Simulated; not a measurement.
# 1T-ZnF2 monolayer in a perpendicular field

Aim: how the 1T-ZnF2 monolayer screens a field along its normal, and what the field does to its bands. A positive field points along +c.

Main program and level: unnamed code; plane-wave DFT, PBE-D3(BJ), built-in PAW.

### Step 1. Set-up

The cell holds 3 atoms: 2 F and 1 Zn. Its edges and angles: a = 2.439 Å, b = 2.439 Å, c = 35.175 Å, α = 90.0°, β = 90.0°, γ = 120.0°. Vacuum lies along c.

### Step 2. Relaxing the slab

The starting cell is a guess, so the in-plane lattice and the atoms are relaxed first, with the slab cut off from its images along the normal.

input.yaml reads:

```yaml
crystal:
  lattice:
    - [2.438894, 0.0, 0.0]
    - [-1.219447, 2.1121441611, 0.0]
    - [0.0, 0.0, 35.1748651545]
  atoms:
    - { symbol: F, position: [0.6666666667, 0.3333333333, 0.4705064235] }
    - { symbol: Zn, position: [0.0, 0.0, 0.5] }
    - { symbol: F, position: [0.3333333333, 0.6666666667, 0.5294935765] }
  periodic: [true, true, false]
kpoints:
  mp_grid: { grid: [18, 18, 1] }
hamiltonian:
  xc: pbe
  dispersion: d3bj
scf:
  occupations: { method: fermi_dirac, width: 0.05 }
  convergence: { dr2_threshold: 1.0e-09 }
relax:
  f_tol: 0.004
  max_steps: 90
  cell: {}
output:
  write_potential: true
  write_density: true
  volumetric_format: npy
```

The run is started by

```console
dft run input.yaml --threads 2 --pin off --max-ram 3072MiB --backend cpu --events-out ev --progress --plain --runs-dir out
```

Numbers of over 12 decimals in the logs are rounded to 6 here.

Output:

```text
Warning: relax.cell: scf.convergence.dr2_threshold = 1e-9 eV is looser than the 2.0575797443e-10 eV advised for a relaxation that steers and ends on the stress (1e-10 eV for each atom of the cell: 3, times the square of relax.cell.stress_2d_tol = 0.05 N/m over 12.1 Å (the atoms' height at the walk's start and 5 Å past either face), 4.141e-2 GPa, over a crystal's default 0.05). What an SCF threshold leaves in a stress goes as its square root, and in the free energy as the threshold itself, and one threshold admits the most on a small cell: [figures from the program's tests cut] Set scf.convergence.dr2_threshold to 2.0575797443e-10 eV or tighter. [rest of the remark cut]
Engine: dft, x86_64-unknown-linux-gnu
Pseudopotentials: kind: paw
Pseudopotential: F, paw, valence charge 7, recommended cutoff 420 eV (normal), F.paw
Pseudopotential: Zn, paw, valence charge 12, recommended cutoff 420 eV (normal), Zn.paw
Functional definition: PBE
  parameter kappa = 0.804
  parameter beta = 0.066725
  exchange = pbe_x(kappa = kappa, mu = beta*pi^2/3)
  correlation = pbe_c(beta = beta)
Crystal: 3 atoms, lattice volume = 181.196 Å³
Basis set: ecut = 420 eV, 3423 PW (Γ), exchange–correlation on 36×36×480 points (8 copies of the dense FFT grid, shifted against one another)
Bands: 17, of which v1, the nominal top of the filled ones, is band 13 counted from 1 (12 counted from 0)
Symmetry: 12 space group operations
Space group: P-3m1 (ITA 164), of the structure as read, at distance tolerance 5.7e-5 Å
k-points: 37 of 324
Non-local potential: F, projectors of the file, l = 0: 2, l = 1: 2, l = 2: 1
Non-local potential: Zn, projectors of the file, l = 0: 2, l = 1: 2, l = 2: 3, l = 3: 1
PAW form: soft (Blöchl's): semilocal exchange-correlation on the pseudo side does not see the compensation charge
PAW one-centre angular grid: F, 110 points (default); XC on 64 Gauss nodes
PAW one-centre angular grid: Zn, 590 points (default); XC on 64 Gauss nodes
Initial density: superposition of atomic densities (neutral atoms: chi_scale 0, normalization atom), corrected by the library's trained network
Initial wavefunctions: pseudopotential atomic-orbital guess
Functional: x = pbe(κ = 0.804, μ = 0.219515), c = pbe(β = 0.066725)
SCF iter   1: F=—  HF=-4931.492027 eV  |F-HF|=—  |Δ(HF+E_count)|=         —  Δρ=2.12e-3  dr2=2.23e-2  ethr=1.77e-3  ⟨swp⟩=12.3  Hψ=6007  notcnv=0  defer=1
preconditioner: auto → Resta (q_TF=auto, 1.974 Å⁻¹)  ε∞=1.6  [insulator: Δε(μ)=5.892 eV  Ē_g=18.499 eV  σ=0.050 eV  W_gap=1.00  n_scr=22 (ndim 8)  ℏωp=14.1 eV  f_vac=0.857  D(μ)=0.00/eV (n_scr^D=0)  ε∞_Penn≈1.6  vacuum switching on, ρ_ref=2.5e-2 e/Å³]
SCF iter   2: F=—  HF=-4931.484657 eV  |F-HF|=—  |Δ(HF+E_count)|=   7.37e-3  Δρ=1.02e-3  dr2=2.34e-3  ethr=8.58e-5  ⟨swp⟩=4.5  Hψ=2068  notcnv=0  defer=14
SCF iter   3: F=—  HF=-4931.484573 eV  |F-HF|=—  |Δ(HF+E_count)|=   8.45e-5  Δρ=3.77e-4  dr2=3.19e-4  ethr=8.99e-6  ⟨swp⟩=4.3  Hψ=1831  notcnv=0  defer=6
SCF iter   4: F=—  HF=-4931.484794 eV  |F-HF|=—  |Δ(HF+E_count)|=   2.21e-4  Δρ=1.87e-4  dr2=4.44e-5  ethr=1.23e-6  ⟨swp⟩=4.5  Hψ=1905  notcnv=0  defer=2
SCF iter   5: F=—  HF=-4931.484945 eV  |F-HF|=—  |Δ(HF+E_count)|=   1.51e-4  Δρ=3.50e-5  dr2=1.41e-6  ethr=1.71e-7  ⟨swp⟩=5.2  Hψ=1891  notcnv=0  defer=1
SCF iter   6: F=—  HF=-4931.484933 eV  |F-HF|=—  |Δ(HF+E_count)|=   1.21e-5  Δρ=1.06e-5  dr2=1.23e-7  ethr=5.41e-9  ⟨swp⟩=3.5  Hψ=1735  notcnv=0
SCF iter   7: F=—  HF=-4931.484934 eV  |F-HF|=—  |Δ(HF+E_count)|=   1.28e-6  Δρ=1.85e-6  dr2=8.28e-9  ethr=4.73e-10  ⟨swp⟩=3.7  Hψ=1590  notcnv=0
SCF iter   8: F=-4931.484934 eV  HF=-4931.484934 eV  |F-HF|=9.46e-11  |Δ(HF+E_count)|=   1.57e-9  Δρ=3.12e-7  dr2=1.02e-10  ethr=3.85e-12  ⟨swp⟩=13.4  Hψ=6083  notcnv=0
SCF 1 converged in 8 iterations: F = -4931.484934 eV  dr2 = 1.02e-10
  greatest PAW one-centre occupation: 1.000 electrons in one spin orbital (limit 2), on the Zn atom at site 1 (counted from 0), in its partial waves of l = 2
relax step   1: F+E_penalty+E_count = -4931.48493437 eV  Δ(F+E_penalty+E_count) = +0.000e0 eV  max|allowed force component| = 8.895e0 eV/Å  Δτ_max = 0.0000 Å  P = +84.057 N/m  Ω = 181.196 Å³  fix = [c, alpha, beta]  reactions: c +0.000 N/m  (8 SCF iters, accepted)
Crystal: 3 atoms, lattice volume = 199.363 Å³
Basis set: ecut = 420 eV, 3987 PW (Γ), exchange–correlation on 36×36×480 points (8 copies of the dense FFT grid, shifted against one another)
Initial density: handed on by an earlier stage of this run
Initial wavefunctions: those handed on with the density
iter 1 solved again at ethr=6.26e-4 eV; its pass at ethr=3.10e-3 eV (dr2=1.63e-1 eV) is discarded
SCF iter   1: F=—  HF=-4934.326580 eV  |F-HF|=—  |Δ(HF+E_count)|=         —  Δρ=1.19e-2  dr2=1.62e-1  ethr=6.26e-4  ⟨swp⟩=1.9  Hψ=5574  notcnv=0
preconditioner: auto → Resta (q_TF=auto, 1.943 Å⁻¹)  ε∞=1.6  [insulator: Δε(μ)=5.338 eV  Ē_g=17.531 eV  σ=0.050 eV  W_gap=1.00  n_scr=20 (ndim 8)  ℏωp=13.4 eV  f_vac=0.856  D(μ)=0.00/eV (n_scr^D=0)  ε∞_Penn≈1.6  vacuum switching on, ρ_ref=2.2e-2 e/Å³]
SCF iter   2: F=—  HF=-4934.263689 eV  |F-HF|=—  |Δ(HF+E_count)|=   6.29e-2  Δρ=2.25e-3  dr2=5.37e-3  ethr=6.22e-4  ⟨swp⟩=4.2  Hψ=1617  notcnv=0  defer=1
SCF iter   3: F=—  HF=-4934.261746 eV  |F-HF|=—  |Δ(HF+E_count)|=   1.94e-3  Δρ=9.88e-4  dr2=9.08e-4  ethr=2.06e-5  ⟨swp⟩=3.1  Hψ=1739  notcnv=0
SCF iter   4: F=—  HF=-4934.262070 eV  |F-HF|=—  |Δ(HF+E_count)|=   3.25e-4  Δρ=4.35e-4  dr2=2.36e-4  ethr=3.49e-6  ⟨swp⟩=2.9  Hψ=1351  notcnv=0
SCF iter   5: F=—  HF=-4934.262039 eV  |F-HF|=—  |Δ(HF+E_count)|=   3.15e-5  Δρ=1.50e-4  dr2=2.10e-5  ethr=9.09e-7  ⟨swp⟩=3.0  Hψ=1522  notcnv=0
SCF iter   6: F=—  HF=-4934.262016 eV  |F-HF|=—  |Δ(HF+E_count)|=   2.25e-5  Δρ=2.75e-5  dr2=6.54e-7  ethr=8.06e-8  ⟨swp⟩=3.3  Hψ=1416  notcnv=0
SCF iter   7: F=—  HF=-4934.262005 eV  |F-HF|=—  |Δ(HF+E_count)|=   1.11e-5  Δρ=4.25e-6  dr2=2.42e-8  ethr=2.51e-9  ⟨swp⟩=3.1  Hψ=1478  notcnv=0
SCF iter   8: F=—  HF=-4934.262005 eV  |F-HF|=—  |Δ(HF+E_count)|=   4.46e-9  Δρ=2.04e-6  dr2=3.29e-9  ethr=9.32e-11  ⟨swp⟩=3.5  Hψ=1612  notcnv=0
SCF iter   9: F=-4934.262005 eV  HF=-4934.262005 eV  |F-HF|=4.99e-10  |Δ(HF+E_count)|=  1.40e-10  Δρ=8.04e-7  dr2=5.08e-10  ethr=3.85e-12  ⟨swp⟩=11.2  Hψ=5302  notcnv=0
SCF 2 converged in 9 iterations: F = -4934.262005 eV  dr2 = 5.08e-10
  greatest PAW one-centre occupation: 0.999 electrons in one spin orbital (limit 2), on the Zn atom at site 1 (counted from 0), in its partial waves of l = 2
[...]
relax step  12: F+E_penalty+E_count = -4937.10671223 eV  Δ(F+E_penalty+E_count) = -1.060e-1 eV  max|allowed force component| = 1.118e-2 eV/Å  Δτ_max = 0.0000 Å  P = +1.754 N/m  Ω = 291.334 Å³  fix = [c, alpha, beta]  reactions: c +0.000 N/m  stress off target by 1.75e0 N/m on what of the cell is left free  SCF on the basis re-selected at this cell (its energy is not comparable with the rows above)  (8 SCF iters)
relax step  13: F+E_penalty+E_count = -4937.11661057 eV  Δ(F+E_penalty+E_count) = -9.898e-3 eV  max|allowed force component| = 8.353e-4 eV/Å  Δτ_max = 0.0189 Å  P = +0.687 N/m  Ω = 298.453 Å³  energy of the carried Pulay correction = -5.233e-3 eV  fix = [c, alpha, beta]  reactions: c +0.000 N/m  (7 SCF iters, accepted)
relax step  14: F+E_penalty+E_count = -4937.11484900 eV  Δ(F+E_penalty+E_count) = +1.762e-3 eV  max|allowed force component| = 2.998e-3 eV/Å  Δτ_max = 0.0151 Å  P = -0.059 N/m  Ω = 303.874 Å³  energy of the carried Pulay correction = -9.938e-3 eV  fix = [c, alpha, beta]  reactions: c -0.000 N/m  (8 SCF iters, accepted)
relax step  15: F+E_penalty+E_count = -4937.11533705 eV  Δ(F+E_penalty+E_count) = -4.880e-4 eV  max|allowed force component| = 2.903e-3 eV/Å  Δτ_max = 0.0020 Å  P = -0.009 N/m  Ω = 303.378 Å³  energy of the carried Pulay correction = -9.480e-3 eV  fix = [c, alpha, beta]  reactions: c -0.000 N/m  (6 SCF iters, accepted)
relax step  16: F+E_penalty+E_count = -4937.12576307 eV  Δ(F+E_penalty+E_count) = -1.043e-2 eV  max|allowed force component| = 4.233e-3 eV/Å  Δτ_max = 0.0000 Å  P = +0.083 N/m  Ω = 303.378 Å³  fix = [c, alpha, beta]  reactions: c +0.000 N/m  stress off target by 8.25e-2 N/m on what of the cell is left free  SCF on the basis re-selected at this cell (its energy is not comparable with the rows above)  (7 SCF iters)
relax step  17: F+E_penalty+E_count = -4937.12539714 eV  Δ(F+E_penalty+E_count) = +3.659e-4 eV  max|allowed force component| = 1.585e-4 eV/Å  Δτ_max = 0.0023 Å  P = +0.006 N/m  Ω = 304.052 Å³  energy of the carried Pulay correction = -4.292e-4 eV  fix = [c, alpha, beta]  reactions: c +0.000 N/m  (6 SCF iters, accepted)
iter 1 solved again at ethr=2.15e-7 eV; its pass at ethr=3.10e-3 eV (dr2=5.60e-5 eV) is discarded
SCF iter   1: F=—  HF=-4937.125605 eV  |F-HF|=—  |Δ(HF+E_count)|=         —  Δρ=1.82e-5  dr2=5.77e-8  ethr=2.15e-7  ⟨swp⟩=4.9  Hψ=7472  notcnv=0
preconditioner: auto → Resta (q_TF=auto, 1.811 Å⁻¹)  ε∞=1.5  [insulator: Δε(μ)=4.560 eV  Ē_g=15.210 eV  σ=0.050 eV  W_gap=1.00  n_scr=20 (ndim 8)  ℏωp=10.9 eV  f_vac=0.862  D(μ)=0.00/eV (n_scr^D=0)  ε∞_Penn≈1.5  vacuum switching on, ρ_ref=1.7e-2 e/Å³]
SCF iter   2: F=—  HF=-4937.125741 eV  |F-HF|=—  |Δ(HF+E_count)|=   1.36e-4  Δρ=9.09e-6  dr2=2.85e-8  ethr=2.22e-10  ⟨swp⟩=3.7  Hψ=1699  notcnv=0
SCF iter   3: F=—  HF=-4937.125810 eV  |F-HF|=—  |Δ(HF+E_count)|=   6.83e-5  Δρ=3.83e-6  dr2=3.45e-9  ethr=1.10e-10  ⟨swp⟩=2.3  Hψ=1162  notcnv=0
iter 4 met the thresholds in force, and the SCF goes on: an eigenvalue changes by 7.75 meV, over its tolerance of 1.02 meV (output.eigenvalues, Limitations)
SCF iter   4: F=-4937.125839 eV  HF=-4937.125838 eV  |F-HF|=2.16e-7  |Δ(HF+E_count)|=   2.88e-5  Δρ=1.99e-7  dr2=6.77e-11  ethr=3.85e-12  ⟨swp⟩=19.4  Hψ=6475  notcnv=0
iter 5 met the thresholds in force, and the SCF goes on: an eigenvalue changes by 8.03 meV, over its tolerance of 1.03 meV (output.eigenvalues, Limitations)
SCF iter   5: F=-4937.125839 eV  HF=-4937.125838 eV  |F-HF|=2.01e-7  |Δ(HF+E_count)|=   1.46e-8  Δρ=1.20e-7  dr2=1.70e-11  ethr=1.00e-12  ⟨swp⟩=5.7  Hψ=3771  notcnv=0
Mixer restart at iter 5: flushing history
SCF iter   6: F=-4937.125839 eV  HF=-4937.125839 eV  |F-HF|=5.55e-11  |Δ(HF+E_count)|=   2.01e-7  Δρ=5.16e-8  dr2=5.85e-12  ethr=1.00e-12  ⟨swp⟩=9.4  Hψ=4626  notcnv=0
SCF 18 converged in 6 iterations: F = -4937.125839 eV  dr2 = 5.85e-12
relax step  18: F+E_penalty+E_count = -4937.12583866 eV  Δ(F+E_penalty+E_count) = -4.415e-4 eV  max|allowed force component| = 2.525e-4 eV/Å  Δτ_max = 0.0000 Å  P = +0.010 N/m  Ω = 304.052 Å³  fix = [c, alpha, beta]  reactions: c +0.000 N/m  stress off target by 9.78e-3 N/m on what of the cell is left free  SCF on the basis re-selected at this cell (its energy is not comparable with the rows above)  (6 SCF iters)
basis re-selected at this cell: Δ(F+E_penalty+E_count) = -4.415e-4 eV, ΔP = +0.003 N/m vs the last step (what re-selecting the basis moved, of the pressure what is left beyond the Pulay correction that the steps carried, after the strain that the cell walked since its last selection, with what the two solves' SCF thresholds leave and, on support functions, any second-order correction that the steps lacked; it is no m [...]
WARN: The output density's exchange-correlation potential varies sharply where the density is thin. Do not read a vacuum level from v_tot or v_xc, or from such a field of the output density. On a cell that repeats whose density bears no net charge and no dipole along the vacuum's axis use v_es (v_loc + v_h of the components); under efield.dipole_correction with no amplitude use v_es + v_field, which holds any externa [...]
SCF converged after 6 iterations
an eigenvalue changed by more than its tolerance at an iteration that met the thresholds in force, so the SCF went on 2 times, its first undamped step at iteration 5: the last check found none over its tolerance
Free energy (F): -4937.125839 eV
Harris-Foulkes:  -4937.125839 eV  (|F-HF|=5.55e-11)
Internal energy: -4937.125839 eV  (E = F + TS)
E sigma→0 (E₀):  -4937.125839 eV
Fermi energy:    -6.694112 eV
--- Per-component energies (eV) ---
  E_band       = -371.109155
  E_kinetic    = 542.489466
  E_local      = -58217.329751  (includes V_loc(G=0)·N_el)
  E_nonlocal   = 771.131373
  E_hartree    = 28665.210779
  E_xc         = -294.046829
  E_vxc        = -253.086104  (∫ρ·V_xc dr)
  E_paw        = -2238.106086  (= ΣΔE_a)
  E_vpaw       = -544.739099  (= ΣTr[D̂ρ^β])
  E_aug_tail   = 0.003691  (compensation charges beyond the density's cutoff)
  E_ewald      = 25833.755852
  E_disp       = -0.234335  (pairwise vdW)
  E_smearing   = -0.000000  (= −TS)
  E_closure    = -0.000000  (closes the sum)
  Σ components = -4937.125839   (vs F -4937.125839, Δ=0.00e0)
--- Forces (eV/Å), atoms counted from 1 ---
  atom   1  F      0.00000000    -0.00000000     0.00025248
  atom   2  Zn     0.00000000     0.00000000     0.00000000
  atom   3  F     -0.00000000     0.00000000    -0.00025248
  max |Σ_I F_I| component: 1.73e-18 eV/Å
--- 2D stress c σ (N/m, compression-positive) ---
        0.009776      -0.000000      -0.000000
       -0.000000       0.009776      -0.000000
       -0.000000      -0.000000       0.000000
  P = ½ c Tr σ = 0.0098 N/m
--- Band table (eV; the first three rows and the last of 37) ---
  k-point 0: bands = [... 9 lower, -10.5389, -10.2579, -9.0581, -9.0581, -4.4977, -1.2266 (-1.2266°), -0.1112, 0.1011]
  k-point 1: bands = [... 9 lower, -10.4941, -10.2355, -9.1116, -9.0671, -4.3869, -1.1489 (-1.1489°), -0.0528, 0.1651]
  k-point 2: bands = [... 9 lower, -10.4615, -10.1758, -9.2589, -9.0900, -4.0732, -0.9253 (-0.9253°), 0.1214, 0.3562]
  k-point 36: bands = [... 9 lower, -10.9597, -10.9597, -9.3862, -9.3862, -0.0869, 3.3714, 3.3714, 3.4704]
  ° read free of the cell's end (the report's vacuum.weakly_bound_levels)
--- Relaxed structure (14 steps of the walk, 14 accepted, 4 SCFs on fresh bases) ---
  F+E_penalty+E_count = -4937.12583866 eV   max|allowed force component| = 2.525e-4 eV/Å   (the final SCF, on the basis selected at the relaxed cell)
  cell:  # Å, volume = 304.0520 Å³
    - [3.159311, 0, 0]
    - [-1.579656, 2.736044, 0]
    - [0, 0, 35.1748651545]
  atoms:
    - { symbol: F, position: [0.666667, 0.333333, 0.471973] }
    - { symbol: Zn, position: [0, 0, 0.500000] }
    - { symbol: F, position: [0.333333, 0.666667, 0.528027] }
```

The job ended after 2.6 min (2 threads of Intel Xeon at 2.70GHz, shared host; peak memory 0.64 GiB; 4.9 min of CPU time).

Step by step:

```csv
step,energy less that of the first step (eV),largest force component (eV/Å),volume (Å³)
1,0.0000,8.8952,181.20
2,-2.7771,4.5193,199.36
3,-4.2097,1.6310,218.43
4,-4.6682,0.3100,237.90
5,-4.6996,0.0071,246.21
6,-4.6997,0.0049,246.07
7,-4.6998,0.0000,246.04
8*,-5.1789,0.1004,246.04
9,-5.4386,0.0027,266.99
10,-5.5187,0.0053,288.86
11,-5.5158,0.0028,291.33
12*,-5.6218,0.0112,291.33
13,-5.6317,0.0008,298.45
14,-5.6299,0.0030,303.87
15,-5.6304,0.0029,303.38
16*,-5.6408,0.0042,303.38
17,-5.6405,0.0002,304.05
18*,-5.6409,0.0003,304.05
```

Relaxation steps marked * repeat the geometry before them on a plane-wave basis chosen anew for their cell, so energy and pressure can jump there.

The run keeps the 12 symmetry operations that it works with, so distortions that break them were not tested.

```csv
cell as run,before,after,change
a (Å),2.439,3.159,+29.5 %
b (Å),2.439,3.159,+29.5 %
```

The atoms that moved most (Å, along periodic axes as changes of fractional coordinates times the final cell, across vacuum about the mean position):

```csv
atom,dx,dy,dz,length
F3,0.000,0.000,-0.052,0.052
F1,0.000,0.000,0.052,0.052
```

Final coordinates:

```xyz
3
Lattice="3.1593 0.0000 0.0000 -1.5797 2.7360 0.0000 0.0000 0.0000 35.1749" Properties=species:S:1:pos:R:3
F     1.5797    0.9120   16.6016
Zn    0.0000    0.0000   17.5874
F     0.0000    1.8240   18.5733
```

This step gave:

| Quantity | Value |
| --- | --- |
| gap on the k-mesh | 4.560 eV |

The lattice constant a goes from 2.439 to 3.159 Å.

(Part 1 of 2 ends here.)

[Logs are printed without paths, hosts, clocks, repeated set-up lines and the standing remarks that a program may print on its own settings, such as how far it seeks lower states.]

[Hosts, paths, dates, database ids (printed as entryN), source tags and the programs' standing remarks are cut or masked in the printed files.]

[Maps of the electrostatic potential energy from the program leave out the sawtooth potential of an applied field or a dipole correction, so their vacuum need not be flat; planar profiles and work functions include it.]
